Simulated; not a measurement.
# Work function of Ba(111): what the settings cost and change, part 2 of 3

Aim: the work function of Ba(111) against thickness and vacuum, with the cost.

Plane-wave DFT, PBE, built-in PAW.

So far, work function, upper face (eV): step 3 (run, 2 atoms) 2.35; step 4 (run, 3 atoms) 2.43; step 6 (slab, 5 atoms) 2.41.

## Step 7: Run, 6 atoms

System of this step: Ba(111). The cell holds 6 atoms: 6 Ba. Cell: a = 7.099 Å, b = 7.099 Å, c = 25.246 Å, α = 90.0°, β = 90.0°, γ = 60.0°. Vacuum lies along c.

File input.yaml:

```yaml
crystal:
  lattice:
    - [7.0993520831, 0.0, 0.0]
    - [3.5496760416, 6.1482192544, 0.0]
    - [0.0, 0.0, 25.2457458783]
  atoms:
    - { symbol: Ba, position: [0.3333333333, 0.3333333333, 0.356495706] }
    - { symbol: Ba, position: [0.6666666667, 0.6666666667, 0.4138974236] }
    - { symbol: Ba, position: [0.0, 0.0, 0.4712991412] }
    - { symbol: Ba, position: [0.3333333333, 0.3333333333, 0.5287008588] }
    - { symbol: Ba, position: [0.6666666667, 0.6666666667, 0.5861025764] }
    - { symbol: Ba, position: [0.0, 0.0, 0.643504294] }
kpoints:
  mp_grid: { grid: [7, 7, 1] }
hamiltonian:
  xc: pbe
scf:
  occupations: { method: fermi_dirac, width: 0.1 }
  convergence: { dr2_threshold: 1.0e-09 }
efield:
  axis: 3
  dipole_correction: true
  ramp_position: 0.97
  ramp_width: 0.06
output:
  write_potential: true
  write_density: true
  volumetric_format: npy
```

Run with:

```sh
$ dft run input.yaml --threads 2 --pin off --max-ram 3072MiB --backend cpu --events-out ev --progress --plain --runs-dir out
```

Numbers of over 12 decimals in the logs are rounded to 6 here.

Output:

```text
[...]
Crystal: 6 atoms, lattice volume = 1101.936 Å³
Basis set: ecut = 420 eV, 21535 PW (Γ)
Bands: 36, of which v1, the nominal top of the filled ones, is band 30 counted from 1 (29 counted from 0)
Symmetry: 6 space group operations
k-points: 8 of 49 (time reversal used)
[...]
k-point 0: bands = [... 26 lower, 0.1500, 0.2308, 0.2308, 0.7680, 0.7680, 0.8044, 1.0470, 1.1071, ... 8 higher]
  k-point 1: bands = [... 26 lower, 0.1329, 0.2426, 0.3013, 0.5351, 0.7599, 0.8044, 0.8254, 1.0864, ... 8 higher]
  k-point 2: bands = [... 26 lower, 0.0960, 0.1480, 0.2042, 0.5010, 0.5775, 0.6752, 0.9075, 1.0205, ... 8 higher]
  k-point 7: bands = [... 26 lower, -0.2712, -0.1239, 0.1521, 0.2930, 0.6475, 0.6712, 0.9504, 1.0181, ... 8 higher]
[key lines of the parts left out:]
SCF converged after 10 iterations
Free energy (F): -35695.181247 eV
Fermi energy:    0.532872 eV
Dipole field:    D = 0.000000 V/Å  (p = 0.000000 e·Å, saw-weighted, corrected)
Work function:   Φ+ = 2.3893 eV   Φ− = 2.3893 eV
```

Elapsed: 74 s, on 2 threads of Arm Neoverse N1, shared host; peak memory 1.2 GiB.

The work function is 2.389 eV, -0.020 eV from the run “5 layers”, at 1.4 times its CPU time.

## Step 8: Run, 8 atoms

System of this step: Ba(111). The cell holds 8 atoms: 8 Ba. Its edges and angles: a = 7.099 Å, b = 7.099 Å, c = 28.144 Å, α = 90.0°, β = 90.0°, γ = 60.0°. Vacuum lies along c.

input.yaml, the sections that differ from step 7:

```yaml
crystal:
  lattice:
    - [7.0993520831, 0.0, 0.0]
    - [3.5496760416, 6.1482192544, 0.0]
    - [0.0, 0.0, 28.1440442297]
  atoms:
    - { symbol: Ba, position: [0.6666666667, 0.6666666667, 0.3197834656] }
    - { symbol: Ba, position: [0.0, 0.0, 0.371273904] }
    - { symbol: Ba, position: [0.3333333333, 0.3333333333, 0.4227643424] }
    - { symbol: Ba, position: [0.6666666667, 0.6666666667, 0.4742547808] }
    - { symbol: Ba, position: [0.0, 0.0, 0.5257452192] }
    - { symbol: Ba, position: [0.3333333333, 0.3333333333, 0.5772356576] }
    - { symbol: Ba, position: [0.6666666667, 0.6666666667, 0.628726096] }
    - { symbol: Ba, position: [0.0, 0.0, 0.6802165344] }
# kpoints, hamiltonian, scf, efield, output: as in step 7
```

Output:

```text
[...]
Crystal: 8 atoms, lattice volume = 1228.442 Å³
Basis set: ecut = 420 eV, 24041 PW (Γ)
Bands: 48, of which v1, the nominal top of the filled ones, is band 40 counted from 1 (39 counted from 0)
Symmetry: 6 space group operations
k-points: 8 of 49 (time reversal used)
[...]
k-point 0: bands = [... 36 lower, 0.6904, 0.9570, 1.0932, 1.0932, 1.3656, 1.3658, 1.4911, 1.4911, ... 12 higher]
  k-point 1: bands = [... 36 lower, 0.7621, 0.8708, 0.9354, 1.1445, 1.1556, 1.3249, 1.3677, 1.4948, ... 12 higher]
  k-point 2: bands = [... 36 lower, 0.7014, 0.7475, 0.8330, 0.9644, 1.1580, 1.2274, 1.3319, 1.5531, ... 12 higher]
  k-point 7: bands = [... 36 lower, 0.5377, 0.5847, 0.6400, 0.8368, 1.1455, 1.2663, 1.5037, 1.5520, ... 12 higher]
[key lines of the parts left out:]
SCF converged after 10 iterations
Free energy (F): -47594.308772 eV
Fermi energy:    1.068420 eV
Dipole field:    D = 0.000000 V/Å  (p = 0.000001 e·Å, saw-weighted, corrected)
Work function:   Φ+ = 2.3994 eV   Φ− = 2.3994 eV
```

It took 2 min on 2 threads; peak memory 1.5 GiB.

The work function is 2.399 eV, +0.010 eV from the run “6 layers”, at 1.6 times its CPU time.

## Step 9: Run, 10 atoms

System of this step: Ba(111). The cell holds 10 atoms: 10 Ba. Cell: a = 7.099 Å, b = 7.099 Å, c = 31.042 Å, α = 90.0°, β = 90.0°, γ = 60.0°. Vacuum lies along c.

input.yaml, the sections that differ from step 8:

```yaml
crystal:
  lattice:
    - [7.0993520831, 0.0, 0.0]
    - [3.5496760416, 6.1482192544, 0.0]
    - [0.0, 0.0, 31.042342581]
  atoms:
    - { symbol: Ba, position: [0.0, 0.0, 0.2899265729] }
    - { symbol: Ba, position: [0.3333333333, 0.3333333333, 0.3366095567] }
    - { symbol: Ba, position: [0.6666666667, 0.6666666667, 0.3832925405] }
    - { symbol: Ba, position: [0.0, 0.0, 0.4299755243] }
    - { symbol: Ba, position: [0.3333333333, 0.3333333333, 0.4766585081] }
    - { symbol: Ba, position: [0.6666666667, 0.6666666667, 0.5233414919] }
    - { symbol: Ba, position: [0.0, 0.0, 0.5700244757] }
    - { symbol: Ba, position: [0.3333333333, 0.3333333333, 0.6167074595] }
    - { symbol: Ba, position: [0.6666666667, 0.6666666667, 0.6633904433] }
    - { symbol: Ba, position: [0.0, 0.0, 0.7100734271] }
# kpoints, hamiltonian, scf, efield, output: as in step 8
```

Output:

```text
[...]
Crystal: 10 atoms, lattice volume = 1354.948 Å³
Basis set: ecut = 420 eV, 26437 PW (Γ)
Bands: 60, of which v1, the nominal top of the filled ones, is band 50 counted from 1 (49 counted from 0)
Symmetry: 6 space group operations
k-points: 8 of 49 (time reversal used)
[...]
k-point 0: bands = [... 46 lower, 1.3887, 1.3887, 1.5627, 1.7421, 1.7710, 1.7710, 1.8143, 1.9926, ... 16 higher]
  k-point 1: bands = [... 46 lower, 1.3220, 1.4212, 1.4482, 1.4571, 1.5944, 1.7953, 1.8121, 1.8603, ... 16 higher]
  k-point 2: bands = [... 46 lower, 1.2208, 1.2525, 1.3221, 1.3635, 1.5993, 1.6523, 1.6789, 1.9231, ... 16 higher]
  k-point 7: bands = [... 46 lower, 0.9431, 1.0373, 1.1913, 1.2627, 1.6447, 1.6509, 1.8927, 1.9432, ... 16 higher]
[key lines of the parts left out:]
SCF converged after 10 iterations
Free energy (F): -59493.434919 eV
Fermi energy:    1.516924 eV
Dipole field:    D = -0.000000 V/Å  (p = -0.000001 e·Å, saw-weighted, corrected)
Work function:   Φ+ = 2.3931 eV   Φ− = 2.3931 eV
```

Wall time 2.9 min (2 threads); peak memory 1.8 GiB.

The work function is 2.393 eV, -0.006 eV from the run “8 layers”, at 1.5 times its CPU time.

## Step 10: Slab, 13 atoms

System of this step: Ba(111). The cell holds 13 atoms: 13 Ba. Its edges and angles: a = 7.099 Å, b = 7.099 Å, c = 35.390 Å, α = 90.0°, β = 90.0°, γ = 60.0°. Vacuum lies along c.

input.yaml, the sections that differ from step 9:

```yaml
crystal:
  lattice:
    - [7.0993520831, 0.0, 0.0]
    - [3.5496760416, 6.1482192544, 0.0]
    - [0.0, 0.0, 35.389790108]
  atoms:
    - { symbol: Ba, position: [0.0, 0.0, 0.2543106351] }
    - { symbol: Ba, position: [0.3333333333, 0.3333333333, 0.2952588626] }
    - { symbol: Ba, position: [0.6666666667, 0.6666666667, 0.3362070901] }
    - { symbol: Ba, position: [0.0, 0.0, 0.3771553176] }
    - { symbol: Ba, position: [0.3333333333, 0.3333333333, 0.418103545] }
    - { symbol: Ba, position: [0.6666666667, 0.6666666667, 0.4590517725] }
    - { symbol: Ba, position: [0.0, 0.0, 0.5] }
    - { symbol: Ba, position: [0.3333333333, 0.3333333333, 0.5409482275] }
    - { symbol: Ba, position: [0.6666666667, 0.6666666667, 0.581896455] }
    - { symbol: Ba, position: [0.0, 0.0, 0.6228446824] }
    - { symbol: Ba, position: [0.3333333333, 0.3333333333, 0.6637929099] }
    - { symbol: Ba, position: [0.6666666667, 0.6666666667, 0.7047411374] }
    - { symbol: Ba, position: [0.0, 0.0, 0.7456893649] }
# kpoints, hamiltonian, scf, efield, output: as in step 9
```

Output:

```text
[...]
Crystal: 13 atoms, lattice volume = 1544.707 Å³
Basis set: ecut = 420 eV, 30161 PW (Γ)
Bands: 78, of which v1, the nominal top of the filled ones, is band 65 counted from 1 (64 counted from 0)
Symmetry: 6 space group operations
k-points: 8 of 49 (time reversal used)
[...]
k-point 0: bands = [... 61 lower, 2.0120, 2.0709, 2.0709, 2.2215, 2.2840, 2.3682, 2.3682, 2.4125, ... 22 higher]
  k-point 1: bands = [... 61 lower, 1.8784, 1.9101, 1.9592, 2.0648, 2.1346, 2.2052, 2.3136, 2.4001, ... 22 higher]
  k-point 2: bands = [... 61 lower, 1.7397, 1.7992, 1.8526, 1.9209, 2.0551, 2.1431, 2.2046, 2.3164, ... 22 higher]
  k-point 7: bands = [... 61 lower, 1.5682, 1.5854, 1.7543, 1.7795, 2.1678, 2.1795, 2.3811, 2.4867, ... 22 higher]
[key lines of the parts left out:]
SCF converged after 10 iterations
Free energy (F): -77342.117634 eV
Fermi energy:    2.043809 eV
Dipole field:    D = 0.000000 V/Å  (p = 0.000000 e·Å, saw-weighted, corrected)
Work function:   Φ+ = 2.3938 eV   Φ− = 2.3938 eV
```

The job ended after 5.1 min (2 threads; peak memory 2.4 GiB; 9.6 min of CPU time).

The work function is 2.394 eV, +0.001 eV from the run “10 layers”, at 1.7 times its CPU time.

## Step 11: Slab, 11 atoms

System of this step: Ba(111). The cell holds 11 atoms: 11 Ba. Its edges and angles: a = 7.099 Å, b = 7.099 Å, c = 24.491 Å, α = 90.0°, β = 90.0°, γ = 60.0°. Vacuum lies along c.

input.yaml, the sections that differ from step 10:

```yaml
crystal:
  lattice:
    - [7.0993520831, 0.0, 0.0]
    - [3.5496760416, 6.1482192544, 0.0]
    - [0.0, 0.0, 24.4914917567]
  atoms:
    - { symbol: Ba, position: [0.6666666667, 0.6666666667, 0.2041525298] }
    - { symbol: Ba, position: [0.0, 0.0, 0.2633220238] }
    - { symbol: Ba, position: [0.3333333333, 0.3333333333, 0.3224915179] }
    - { symbol: Ba, position: [0.6666666667, 0.6666666667, 0.3816610119] }
    - { symbol: Ba, position: [0.0, 0.0, 0.440830506] }
    - { symbol: Ba, position: [0.3333333333, 0.3333333333, 0.5] }
    - { symbol: Ba, position: [0.6666666667, 0.6666666667, 0.559169494] }
    - { symbol: Ba, position: [0.0, 0.0, 0.6183389881] }
    - { symbol: Ba, position: [0.3333333333, 0.3333333333, 0.6775084821] }
    - { symbol: Ba, position: [0.6666666667, 0.6666666667, 0.7366779762] }
    - { symbol: Ba, position: [0.0, 0.0, 0.7958474702] }
# kpoints, hamiltonian, scf, efield, output: as in step 10
```

Output:

```text
[...]
Crystal: 11 atoms, lattice volume = 1069.014 Å³
Basis set: ecut = 420 eV, 20895 PW (Γ)
Bands: 66, of which v1, the nominal top of the filled ones, is band 55 counted from 1 (54 counted from 0)
Symmetry: 6 space group operations
k-points: 8 of 49 (time reversal used)
[...]
k-point 0: bands = [... 51 lower, 2.8630, 2.8630, 3.2121, 3.2121, 3.2710, 3.2926, 3.3790, 3.5004, ... 18 higher]
  k-point 1: bands = [... 51 lower, 2.8383, 2.9182, 2.9327, 3.0433, 3.1792, 3.2651, 3.2872, 3.4313, ... 18 higher]
  k-point 2: bands = [... 51 lower, 2.7252, 2.7904, 2.8759, 2.8904, 3.1240, 3.1316, 3.2163, 3.4143, ... 18 higher]
  k-point 7: bands = [... 51 lower, 2.5143, 2.6040, 2.7319, 2.7848, 3.1592, 3.1888, 3.4018, 3.4682, ... 18 higher]
[key lines of the parts left out:]
SCF converged after 10 iterations
Free energy (F): -65442.997084 eV
Fermi energy:    3.045393 eV
Dipole field:    D = -0.000000 V/Å  (p = -0.000001 e·Å, saw-weighted, corrected)
Work function:   Φ+ = 2.3737 eV (in doubt: plateau slope 1.1e-1 eV/Å)   Φ− = 2.3806 eV (in doubt: plateau slope 8.7e-2 eV/Å)
```

Elapsed: 2.7 min, on 2 threads; peak memory 1.6 GiB; 5 min of CPU time.

The work function is 2.374 eV. The program marks this work function as in doubt.

## Step 12: Slab, 11 atoms (run 2)

The cell differs from the one that the last finished run ended in (c 24.491 → 28.491 Å).

input.yaml, the sections that differ from step 11:

```yaml
crystal:
  lattice:
    - [7.0993520831, 0.0, 0.0]
    - [3.5496760416, 6.1482192544, 0.0]
    - [0.0, 0.0, 28.4914917567]
  atoms:
    - { symbol: Ba, position: [0.6666666667, 0.6666666667, 0.2456873813] }
    - { symbol: Ba, position: [0.0, 0.0, 0.2965499051] }
    - { symbol: Ba, position: [0.3333333333, 0.3333333333, 0.3474124288] }
    - { symbol: Ba, position: [0.6666666667, 0.6666666667, 0.3982749525] }
    - { symbol: Ba, position: [0.0, 0.0, 0.4491374763] }
    - { symbol: Ba, position: [0.3333333333, 0.3333333333, 0.5] }
    - { symbol: Ba, position: [0.6666666667, 0.6666666667, 0.5508625237] }
    - { symbol: Ba, position: [0.0, 0.0, 0.6017250475] }
    - { symbol: Ba, position: [0.3333333333, 0.3333333333, 0.6525875712] }
    - { symbol: Ba, position: [0.6666666667, 0.6666666667, 0.7034500949] }
    - { symbol: Ba, position: [0.0, 0.0, 0.7543126187] }
# kpoints, hamiltonian, scf, efield, output: as in step 11
```

Output:

```text
[...]
Crystal: 11 atoms, lattice volume = 1243.607 Å³
Basis set: ecut = 420 eV, 24257 PW (Γ)
Bands: 66, of which v1, the nominal top of the filled ones, is band 55 counted from 1 (54 counted from 0)
Symmetry: 6 space group operations
k-points: 8 of 49 (time reversal used)
[...]
k-point 0: bands = [... 51 lower, 2.1017, 2.1017, 2.4508, 2.4508, 2.5095, 2.5316, 2.6073, 2.7391, ... 18 higher]
  k-point 1: bands = [... 51 lower, 2.0775, 2.1567, 2.1714, 2.2821, 2.4118, 2.5039, 2.5247, 2.6742, ... 18 higher]
  k-point 2: bands = [... 51 lower, 1.9641, 2.0292, 2.1147, 2.1296, 2.3625, 2.3702, 2.4537, 2.6530, ... 18 higher]
  k-point 7: bands = [... 51 lower, 1.7526, 1.8433, 1.9701, 2.0236, 2.3996, 2.4245, 2.6401, 2.7097, ... 18 higher]
[key lines of the parts left out:]
SCF converged after 10 iterations
Free energy (F): -65442.994648 eV
Fermi energy:    2.283851 eV
Dipole field:    D = 0.000000 V/Å  (p = 0.000001 e·Å, saw-weighted, corrected)
Work function:   Φ+ = 2.3935 eV   Φ− = 2.3938 eV
```

Elapsed: 3 min, on 2 threads; peak memory 1.8 GiB; 5.8 min of CPU time.

The work function is 2.394 eV, +0.020 eV from the run “11 layer, 10 Å of vacuum”, at 1.1 times its CPU time.

(Part 2 of 3 ends here.)

[Logs are printed without paths, hosts, clocks, repeated set-up lines and the standing remarks that a program may print on its own settings, such as how far it seeks lower states.]

[Hosts, paths, dates, database ids (printed as entryN), source tags and the programs' standing remarks are cut or masked in the printed files.]

[Maps of the electrostatic potential energy from the program leave out the sawtooth potential of an applied field or a dipole correction, so their vacuum need not be flat; planar profiles and work functions include it.]
